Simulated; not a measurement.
The compound is NiO2 (1T sheet).

The cell holds 3 atoms: 1 Ni and 2 O. Its edges and angles: a = 2.784 Å, b = 2.784 Å, c = 28.628 Å, α = 90.0°, β = 90.0°, γ = 120.0°. Vacuum lies along c.

```
Ni O
1.0
     0.00000    1.96826    1.96826
     1.96826   -1.96826    0.00000
    16.52840   16.52840  -16.52840
Ni O
1 2
Cartesian
  5.3157 5.3157 -5.3157
  7.1666 5.1984 -5.1984
  5.4330 5.4330 -3.4647
```

The structure was relaxed with PBEsol. The structure was generated from a model, not taken from a measurement. The runs that relaxed it are not among those shown. The program's search for lower electronic states was switched off, so nothing shows that the state found is the lowest. PAW set soft_2, made with PBE.

A constrained-RPA run (non-magnetic PBEsol; Ni t2g + anion p, bands v9 to v1, 6×6×1 mesh, medium accuracy) builds 9 functions on bands 6.7 eV wide, with 18.0 electrons in the window. The bare on-site interaction is 26.1 eV and the bare J 0.98 eV.

**Question.** Estimate U, U′ and J.

On the Ni t2g shell, U = 4.57 eV (17 % of the bare value), U′ = 3.09 eV, J = 0.73 eV.

The parent state is non-magnetic and the interaction static (zero frequency); U depends on the window and the orbitals, so it belongs to this model alone. A window that holds the anion p bands defines a model with explicit ligands; its U belongs to that model and is not the U of DFT+U.

The run (SCF and constrained RPA, PBEsol, NiO2, 3 atoms, k-mesh 12×12×1, cutoff 420 eV, screening k-mesh 6×6×1) took 3.7 min on 4 threads of Arm Neoverse V2, shared host.

[Paths, hosts, dates, memory and timing lines, banners, echoed tables and standing remarks are left out of the program output.]

[Logs are printed without paths, hosts, clocks, repeated set-up lines and the standing remarks that a program may print on its own settings, such as how far it seeks lower states.]

[Runs of the session that timed out or met a known fault of the program may be left out.]

[Hosts, paths, dates, database ids (printed as entryN), source tags and the programs' standing remarks are cut or masked in the printed files.]
